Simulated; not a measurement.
# BiPd (P6_3/mmc): electron–phonon coupling and resistivity, part 2 of 3

How good a conductor is BiPd (P6_3/mmc) when only phonons scatter, and how much computing does the answer need?

DFT PBEsol, scalar-relativistic, plane waves, PAW.

So far. Step 2 (Relaxation): The largest force is now zero by symmetry and the largest stress component 0.011 GPa. Step 3 (Tight relaxation): The largest force is now zero by symmetry and the largest stress component 0.0020 GPa, small enough for phonons. The relaxed cell has a = 4.258, c = 5.625 Å (conventional setting).

## Step 4: Phonons by linear response: q 2×2×2, k 4×4×4

Before any scattering is computed, the phonons show whether the structure is a minimum.

Contents of input.yaml:

```yaml
crystal:
  lattice:
    - [4.2576542658, 0.0, 0.0]
    - [-2.1288271329, 3.6872367547, 0.0]
    - [0.0, 0.0, 5.6248278959]
  atoms:
    - { symbol: Bi, position: [0.3333333333, 0.6666666667, 0.25] }
    - { symbol: Bi, position: [0.6666666667, 0.3333333333, 0.75] }
    - { symbol: Pd, position: [0.0, 0.0, 0.0] }
    - { symbol: Pd, position: [0.0, 0.0, 0.5] }
kpoints:
  mp_grid: { grid: [4, 4, 4] }
hamiltonian:
  xc: pbesol
scf:
  occupations: { method: methfessel_paxton, width: 0.2 }
output:
  eigenvalues: true
phonons:
  method: dfpt
  qmesh: [2, 2, 2]
  temperatures: { t_max: 1000, t_step: 50 }
  qpath:
    path:
      - [[0.0, 0.0, 0.0], [0.5, 0.0, 0.0], [0.33333333, 0.33333333, 0.0], [0.0, 0.0, 0.0], [0.0, 0.0, 0.5], [0.5, 0.0, 0.5], [0.33333333, 0.33333333, 0.5], [0.0, 0.0, 0.5]]
      - [[0.5, 0.0, 0.5], [0.5, 0.0, 0.0]]
      - [[0.33333333, 0.33333333, 0.5], [0.33333333, 0.33333333, 0.0]]
    npoints: 10
```

Started as:

```console
$ dft run input.yaml --threads 8 --pin off --max-ram 16384MiB --backend cpu --events-out ev --progress --plain --runs-dir out
```

Numbers of over 12 decimals in the logs are rounded to 6 here.

What it wrote:

```text
Warning: phonons: the dynamical matrix that this run interpolates holds no multipole term above the dipole-dipole one, and a site of this crystal is no centre of inversion, so its interpolated transverse optical and acoustic branches and sound speeds can stay off near Gamma, and the density of states and the thermodynamics with them. What a run solves at a wave vector of phonons.qpoints, Gamma apart, where the deck admits one, is free of this, and under fd what a larger phonons.supercell samples
[...]
Crystal: 4 atoms, lattice volume = 88.304 Å³
Basis set: ecut = 420 eV, 1741 PW (Γ), exchange–correlation on 60×60×80 points (8 copies of the dense FFT grid, shifted against one another)
Bands: 40, of which v1, the nominal top of the filled ones, is band 33 counted from 1 (32 counted from 0)
Symmetry: 24 space group operations
k-points: 12 of 64
[...]
SCF iter   1: F=—  HF=-38298.588273 eV  |F-HF|=—  |Δ(HF+E_count)|=         —  Δρ=7.01e-3  dr2=4.28e-2  ethr=1.77e-3  ⟨swp⟩=6.3  Hψ=1883  notcnv=0
[...]
SCF iter   9: F=-38298.580355 eV  HF=-38298.580355 eV  |F-HF|=7.28e-12  |Δ(HF+E_count)|=  7.28e-12  S|Δr|=    0.00e0  Δρ=2.20e-8  dr2=3.11e-13  ethr=1.00e-12  ⟨swp⟩=11.0  Hψ=2621  notcnv=0
SCF 1 converged in 9 iterations: F = -38298.580355 eV  dr2 = 3.11e-13
[...]
SCF iter   1: F=—  HF=-38298.580346 eV  |F-HF|=—  |Δ(HF+E_count)|=         —  Δρ=2.74e-7  dr2=1.86e-11  ethr=3.24e-8  ⟨swp⟩=3.9  Hψ=3366  notcnv=0
eigensolver tolerance schedule: the retry pair's looser diagonalisation over-reported the residual by 1145336.75 of it (diagonalisation noise at an unbounded share of the residual, at the tolerance the schedule requests for it); recorded, not acted on — ethr = c·dr2/N_el stays at c = 1.0e-1
[...]
SCF iter   2: F=—  HF=-38298.580355 eV  |F-HF|=—  |Δ(HF+E_count)|=   9.09e-6  S|Δr|=    0.00e0  Δρ=2.99e-7  dr2=2.61e-11  ethr=1.00e-12  ⟨swp⟩=3.8  Hψ=1340  notcnv=0
SCF iter   3: F=-38298.580355 eV  HF=-38298.580355 eV  |F-HF|=7.28e-12  |Δ(HF+E_count)|=    0.00e0  S|Δr|=    0.00e0  Δρ=1.38e-7  dr2=4.73e-12  ethr=1.00e-12  ⟨swp⟩=3.9  Hψ=1601  notcnv=0
SCF 2 converged in 3 iterations: F = -38298.580355 eV  dr2 = 4.73e-12
phonons: the bands overlap, so this run is a metal and interpolates without the dipole-dipole term. If the crystal is really an insulator or semiconductor, its LO-TO splitting is missing
NSCF: frozen V_eff on 12 k-points
[...]
DFPT response loops at q = (0, 0, 0) (fractional): preconditioner auto → Kerker (q_TF=auto, 2.599 Å⁻¹) (partly filled bands, converged f_vac=0.012); β = 1.00, the filter's whole step (`scf.mixing.beta` (0.50) is not read by the response loops under this deck's `scf.mixing.preconditioner`; to damp them name `kerker` or `kerker_dos`, under which they read `scf.mixing.beta`, and type it under 1.00, their step now; both keys bind the ground state too); Broyden in place of MSR1
[...]
SCF converged after 9 iterations
Stability not checked: this state was not tested for a lower state beside it, because cold or Methfessel-Paxton smearing, or corrected tetrahedra, fill the levels in a way that the test cannot read (fill_not_monotonic; see scf.lower_state_search)
Free energy (F): -38298.580355 eV
[...]
Internal energy: -38298.583840 eV  (E = F + TS)
E sigma→0 (E₀):  -38298.581226 eV
Entropy (-TS):   0.003485 eV (0.871 meV/atom)
Fermi energy:    14.821278 eV
[...]
--- Band table (eV; the first three rows and the last of 12) ---
  k-point 0: bands = [... 29 lower, 12.9304, 15.0692, 15.7240, 15.7240, 17.7361, 17.9960, 17.9960, 18.0323, ... 3 higher]
  k-point 1: bands = [... 29 lower, 12.5641, 14.3708, 15.9147, 16.3119, 16.3119, 17.8394, 17.8394, 18.5489, ... 3 higher]
  k-point 2: bands = [... 29 lower, 12.0215, 14.0804, 14.0804, 17.2639, 17.2639, 17.2639, 17.2639, 20.1240, ... 3 higher]
  k-point 11: bands = [... 29 lower, 12.2625, 12.9464, 12.9464, 13.7347, 13.7347, 18.2950, 18.2950, 20.9202, ... 3 higher]
--- Phonons (Γ-DFPT): 4 representative perturbations + reference (Σ response iterations 12) ---
  ASR residual: 3.667e-5 → 0.000e0 eV/Å²; symmetrization residual: 1.398e-5 eV/Å²
  ASR residual per site (eV/Å²): 2.18e-5 2.18e-5 3.67e-5 3.67e-5
  Γ frequencies (cm⁻¹): 0.00 0.00 0.00 89.80 89.80 91.93 92.61 101.24 101.24 139.86 139.86 189.97
--- Phonons (arbitrary-q DFPT): 4 irreducible q on the 2×2×2 mesh ---
  q = [0.0000, 0.0000, 0.0000] (star 1, of the zone-centre solve; hermiticity 3.43e-6, symmetrization 2.63e-12): -0.00 0.00 0.00 89.80 89.80 91.93 92.61 101.24 101.24 139.86 139.86 189.97
  q = [0.0000, 0.0000, -0.5000] (star 1, 4 solved perturbations in 70 linear systems a pass and spin channel, the states on 24 of 64 k-point pairs; hermiticity 1.81e-6, symmetrization 1.29e-10): 48.71 48.71 48.71 48.71 81.94 81.94 116.60 116.60 116.60 116.60 125.86 125.86
[...]
sum rule: each row above includes the acoustic sum rule's correction from the zone centre's row sums; it moved no ω² by more than (0.31 cm⁻¹)²
  mesh force constants: q→R imaginary residual 2.48e-17; ASR residual 3.667e-5 → 0.000e0 eV/Å²; symmetrization residual 6.217e-15 eV/Å²
  interpolated dispersion: 93 rows × 12 modes
  density of states and harmonic sums: on the 18×18×12 q-mesh, interpolated from the force constants of a 2×2×2 supercell (no non-analytic term)
  largest difference from the sums on the solved wave vectors: F 1.01e-1 eV, S 1.33e-4 and C_V 3.22e-5 eV/K
  zero-point energy: 0.071207 eV/cell   skipped modes (ω ≤ 0): 3   left out of the sums: 6.43e-5 of the cell's modes: C_V's classical limit lies that fraction below 3 k_B per atom; for a crystal, a wire or a layer, F and S can be off by more, and a phonons.interpolated_qmesh denser along its periods is the remedy for the sampling
```

The job ended after 23 s (8 threads of Arm Neoverse V2, shared host; peak memory 0.76 GiB).

In the SCF lines HF is the Harris–Foulkes energy and dr2 the Hartree energy of the density residual, in eV; the loop may stop once dr2 is under the threshold and the program's other checks hold. Hψ counts applications of the Hamiltonian.

This step gave:

```yaml
zero_point_energy: 0.07121 eV/cell
share_of_imaginary_modes_in_the_plain_interpolation_between_solved_wavevectors: 0
highest_frequency_solved_or_plainly_interpolated: 190 cm⁻¹
debye_temperature_second_moment: 191 K
```

Solved on the 2×2×2 mesh alone; all other wavevectors are interpolated. Phonon branches along the path, in cm⁻¹:

```csv
point,branch 1,branch 2,branch 3,branch 4,branch 9,branch 10,branch 11,branch 12
Γ,0,0,0,90,101,140,140,190
halfway,29,39,67,70,117,136,138,188
M,36,40,73,76,122,124,136,187
halfway,46,50,66,74,122,125,134,187
K,56,56,70,70,117,130,130,186
halfway,38,45,65,70,118,135,138,188
Γ,0,0,0,90,101,140,140,190
halfway,22,22,49,76,106,132,132,170
A,49,49,49,49,117,117,126,126
halfway,47,47,52,52,120,120,137,137
L,55,55,56,56,124,124,144,144
halfway,46,46,69,69,131,131,144,144
H,44,44,73,73,134,134,145,145
halfway,44,44,57,57,124,124,139,139
A,49,49,49,49,117,117,126,126
jump to L,55,55,56,56,124,124,144,144
halfway,41,45,68,74,122,124,132,174
M,36,40,73,76,122,124,136,187
jump to H,44,44,73,73,134,134,145,145
halfway,50,50,73,74,118,133,133,173
K,56,56,70,70,117,130,130,186
```

Lowest modes at the softest wavevector of the mesh. The modes at q = (0.500, 0.000, 0.000) (shares of kinetic energy by element, %):

```csv
mode,frequency (cm⁻¹),Bi %,Pd %
1,36.1,58,42
2,39.5,63,37
3,73.2,100,0
4,75.6,86,14
5,86.3,100,0
6,88.6,4,96
```

Displacements in mode 1 (36.1 cm⁻¹), the largest set to 1, in the home cell:
```
Bi1 -0.48  0.84  0.00
Bi2  0.48 -0.84  0.00
Pd3 -0.58  1.00  0.00
Pd4 -0.58  1.00  0.00
```

Displacements in mode 5 (86.3 cm⁻¹), the largest set to 1, in the home cell:
```
Bi1  0.58 -1.00  0.00
Bi2  0.58 -1.00  0.00
Pd3  0.00  0.00  0.00
Pd4  0.00  0.00  0.00
```

Among the solved wavevectors the lowest mode, translations apart, is 36.1 cm⁻¹, so these are real on this k mesh.

## Step 5: Coupling and resistivity: q 2×2×2, k 4×4×4, scattering 8×8×8

The cheapest meshes give a first estimate and the cost of a run.

Edit input.yaml of step 4 so:

```diff
@@ -28 +28,6 @@
     npoints: 10
+  electrical_resistivity:
+    mesh: [8, 8, 8]
+    temperatures: [20.0, 50.0, 80.0, 100.0, 150.0, 200.0, 273.0, 300.0, 400.0, 500.0, 600.0, 800.0]
+  superconductivity: { mesh: [8, 8, 8], eliashberg_equations: false }
+  electron_occupations: "off"
```

What it wrote:

```text
[...]
Crystal: 4 atoms, lattice volume = 88.304 Å³
Basis set: ecut = 420 eV, 1741 PW (Γ), exchange–correlation on 60×60×80 points (8 copies of the dense FFT grid, shifted against one another)
Bands: 40, of which v1, the nominal top of the filled ones, is band 33 counted from 1 (32 counted from 0)
Symmetry: 24 space group operations
k-points: 12 of 64
[...]
SCF iter   1: F=—  HF=-38298.588273 eV  |F-HF|=—  |Δ(HF+E_count)|=         —  Δρ=7.01e-3  dr2=4.28e-2  ethr=1.77e-3  ⟨swp⟩=6.3  Hψ=1883  notcnv=0
[...]
SCF iter   9: F=-38298.580355 eV  HF=-38298.580355 eV  |F-HF|=7.28e-12  |Δ(HF+E_count)|=  7.28e-12  S|Δr|=    0.00e0  Δρ=2.20e-8  dr2=3.11e-13  ethr=1.00e-12  ⟨swp⟩=11.0  Hψ=2621  notcnv=0
SCF 1 converged in 9 iterations: F = -38298.580355 eV  dr2 = 3.11e-13
[...]
SCF iter   3: F=-38298.580355 eV  HF=-38298.580355 eV  |F-HF|=7.28e-12  |Δ(HF+E_count)|=    0.00e0  S|Δr|=    0.00e0  Δρ=1.38e-7  dr2=4.73e-12  ethr=1.00e-12  ⟨swp⟩=3.9  Hψ=1601  notcnv=0
SCF 2 converged in 3 iterations: F = -38298.580355 eV  dr2 = 4.73e-12
[...]
SCF iter   1: F=—  HF=-38298.588273 eV  |F-HF|=—  |Δ(HF+E_count)|=         —  Δρ=7.01e-3  dr2=4.28e-2  ethr=1.77e-3  ⟨swp⟩=6.3  Hψ=1883  notcnv=0
[...]
SCF iter   9: F=-38298.580355 eV  HF=-38298.580355 eV  |F-HF|=0.00e0  |Δ(HF+E_count)|=  7.28e-12  S|Δr|=    0.00e0  Δρ=2.23e-8  dr2=3.31e-13  ethr=1.00e-12  ⟨swp⟩=3.0  Hψ=1039  notcnv=0
SCF 3 converged in 9 iterations: F = -38298.580355 eV  dr2 = 3.31e-13
[...]
SCF converged after 9 iterations
[...]
Free energy (F): -38298.580355 eV
[...]
Internal energy: -38298.583840 eV  (E = F + TS)
E sigma→0 (E₀):  -38298.581226 eV
Entropy (-TS):   0.003485 eV (0.871 meV/atom)
Fermi energy:    14.821278 eV
[...]
--- Band table (eV; the first three rows and the last of 12) ---
  k-point 0: bands = [... 29 lower, 12.9304, 15.0692, 15.7240, 15.7240, 17.7361, 17.9960, 17.9960, 18.0323, ... 3 higher]
  k-point 1: bands = [... 29 lower, 12.5641, 14.3708, 15.9147, 16.3119, 16.3119, 17.8394, 17.8394, 18.5489, ... 3 higher]
  k-point 2: bands = [... 29 lower, 12.0215, 14.0804, 14.0804, 17.2639, 17.2639, 17.2639, 17.2639, 20.1240, ... 3 higher]
  k-point 11: bands = [... 29 lower, 12.2625, 12.9464, 12.9464, 13.7347, 13.7347, 18.2950, 18.2950, 20.9202, ... 3 higher]
[...]
ASR residual: 1.908e-5 → 0.000e0 eV/Å²; symmetrization residual: 1.687e-7 eV/Å²
  ASR residual per site (eV/Å²): 4.80e-6 4.80e-6 1.91e-5 1.91e-5
[...]
--- Phonons (arbitrary-q DFPT): 4 irreducible q on the 2×2×2 mesh ---
[...]
interpolated dispersion: 93 rows × 12 modes
[...]
--- Electrical resistivity: potentials and phonons of a 2×2×2 supercell ---
  scattering by harmonic phonons alone, with no dipole-dipole term; scattering by other electrons, impurities, surfaces and spin disorder is left out, and so is spin–orbit coupling
  the resistivity is that of a variational response, whose dependence on the energy is improved iteratively
  at the Fermi level of each mesh (of a tensor a third of its trace):
           mesh   spin    states/(eV spin)  plasma energy (eV)         λ      λ_tr    ħω_log (meV)
          8×8×8                     1.0068              6.6902    0.4867    0.5032           8.317
          4×4×4                     0.9257              5.9358    0.4691    0.5004           8.443
  resistivity on the deck's mesh, µΩ·cm:
     T (K)       trace/3  mesh converged            xx            yy            zz    lowest order   relaxation time
     20.00     1.5385e-1              no     1.5677e-1     1.5677e-1     1.4800e-1       2.1058e-1         1.6238e-1
     50.00      1.4323e0              no      1.4347e0      1.4347e0      1.4275e0        1.5510e0          1.4526e0
     80.00      2.9568e0              no      2.9482e0      2.9482e0      2.9739e0        3.0702e0          2.9688e0
    100.00      3.9436e0              no      3.9279e0      3.9279e0      3.9750e0        4.0601e0          3.9491e0
    150.00      6.3160e0              no      6.2839e0      6.2839e0      6.3802e0        6.4601e0          6.3082e0
    200.00      8.6172e0              no      8.5697e0      8.5697e0      8.7120e0        8.8002e0          8.5991e0
    273.00      1.1924e1              no      1.1855e1      1.1855e1      1.2062e1        1.2170e1          1.1893e1
    300.00      1.3139e1              no      1.3061e1      1.3061e1      1.3293e1        1.3409e1          1.3103e1
    400.00      1.7617e1              no      1.7508e1      1.7508e1      1.7834e1        1.7980e1          1.7566e1
    500.00      2.2081e1              no      2.1938e1      2.1938e1      2.2365e1        2.2539e1          2.2016e1
    600.00      2.6541e1              no      2.6363e1      2.6363e1      2.6898e1        2.7097e1          2.6463e1
    800.00      3.5504e1              no      3.5250e1      3.5250e1      3.6012e1        3.6260e1          3.5402e1
  mean free path at 20 K (of a tensor a third of its trace): 858 nm by what each carries, 671 by the Fermi surface alone
  Hall coefficient in a weak field at 20 K (a third of the trace): -1.101e-10 m³/C (how far it moves between the two finest meshes is not known); by each state's relaxation time: -1.106e-10 m³/C; by a constant relaxation time: -1.091e-10 m³/C
[...]
the resistivity times a path that all electrons share, by the Fermi surface of the deck's mesh alone (a third of the trace): 1.034e-15 Ω·m²
  not converged in the mesh (λ; λ_tr; the resistivity at 20 K by 51.49 %; the resistivity at 50 K by 59.16 %; the resistivity at 80 K by 59.08 %; the resistivity at 100 K by 59.02 %; the resistivity at 150 K by 58.95 %; the resistivity at 200 K by 58.91 %; the resistivity at 273 K by 58.94 %; the resistivity at 300 K by 58.99 %; the resistivity at 400 K by 59.45 %; the resistivity at 500 K by 60.22 %; the resistivity [...]
  vibrations of 8 cells: unjudged by the run; compare a larger repeat
  the changes of the potential over all sites missed a rigid shift's by 0.00 % (the site terms' by 0.05 %)
  between the force constants' wavevectors the phonons are obtained by Fourier interpolation alone: phonons.electron_occupations is off
--- Superconductivity: potentials and phonons of a 2×2×2 supercell ---
  pairing by harmonic phonons, in the closed forms alone; spin fluctuations are left out, and so is spin–orbit coupling
           mesh         λ    ħω_log (meV)  μ* declared at (meV)
          8×8×8    0.4867           8.317               10.074
          4×4×4    0.4691           8.443               10.090
  λ by the species' shares of the modes' patterns: Bi 0.2823, Pd 0.2044
  transition temperature on the deck's mesh (K), isotropic and anisotropic, restricted to the Fermi surface (FSR) and over the full bandwidth (FBW), and the last with the density of states resolved in a narrower window:
        μ*   McMillan   Allen–Dynes      iso. FSR      iso. FBW    aniso. FSR    aniso. FBW  narrow window
      0.08      1.413         1.447             -             -             -             -              -
      0.10      1.052         1.075             -             -             -             -              -
      0.12      0.748         0.762             -             -             -             -              -
      0.13      0.617         0.629             -             -             -             -              -
      0.14      0.501         0.510             -             -             -             -              -
      0.16      0.312         0.317             -             -             -             -              -
      0.20      0.087         0.088             -             -             -             -              -
  not judged without the Eliashberg equations: between neighbouring meshes, the two finest first, λ moves by 3.62 %
  vibrations of 8 cells: unjudged by the run; compare a larger repeat
[...]
```

It took 45 s on 8 threads; peak memory 1 GiB; 5.1 min of CPU time.

This step gave:

| Item | Value |
| --- | --- |
| resistivity at 300 K | 13.14 μΩ cm, mean of the axes |
| coupling constant λ | 0.4867 |
| density of states at the Fermi level | 1.007 states/eV a spin and cell |
| log mean phonon energy ħω_log | 8.317 meV |
| transport coupling constant λ_tr | 0.4942, 0.4942, 0.5214 (xx, yy, zz) |
| Drude plasma energy | 6.663, 6.663, 6.744 eV (xx, yy, zz) |
| resistivity times mean free path | 10.86, 10.86, 9.302 × 10⁻¹⁶ Ω m² (xx, yy, zz) |
| second-moment phonon energy ħω₂ | 10.07 meV |

Table of Eliashberg function α²F by phonon energy; read off at these points:

```csv
phonon energy (meV),α²F,α²F tr
0.50,0,0
1.00,1.0e-4,9.3e-5
1.50,6.6e-4,3.3e-4
2.00,0.00261,0.00118
2.50,0.00674,0.00311
3.00,0.0138,0.00701
3.50,0.0215,0.0129
4.00,0.0341,0.0252
4.50,0.0674,0.0587
5.00,0.161,0.160
5.50,0.309,0.341
5.61,0.311,0.348
6.00,0.194,0.222
6.50,0.126,0.145
7.00,0.120,0.123
7.50,0.200,0.218
7.64,0.202,0.220
8.00,0.131,0.146
8.50,0.0697,0.0790
9.00,0.138,0.155
9.50,0.361,0.399
9.66,0.347,0.399
10.00,0.299,0.329
10.50,0.253,0.262
11.00,0.0995,0.105
11.50,0.107,0.0845
12.00,0.0681,0.0480
12.50,0.0674,0.0507
13.00,0.179,0.149
13.34,0.229,0.213
13.50,0.223,0.208
14.00,0.204,0.194
14.50,0.149,0.162
15.00,0.130,0.148
15.50,0.0723,0.0808
16.00,0.181,0.209
16.50,0.219,0.270
17.00,0.0934,0.101
17.50,0.0249,0.0256
18.00,0.0203,0.0201
18.50,0.0200,0.0198
19.00,0.0197,0.0196
19.50,0.0195,0.0193
20.00,0.0193,0.0194
20.50,0.0185,0.0185
21.00,0.0176,0.0175
21.50,0.0215,0.0212
22.00,0.0212,0.0218
22.50,0.0190,0.0201
23.00,0.0449,0.0484
```

By its own test the run is not converged in the mesh. λ = 0.487 and 13.1 μΩ cm at 300 K. The run's own test puts 59 % between its two finest meshes on the component of the resistivity at 300 K that moves most, so it is not converged.

[end of part 2 of 3]

[Logs are printed without paths, hosts, clocks, repeated set-up lines and the standing remarks that a program may print on its own settings, such as how far it seeks lower states.]

[Hosts, paths, dates, database ids (printed as entryN), source tags and the programs' standing remarks are cut or masked in the printed files.]
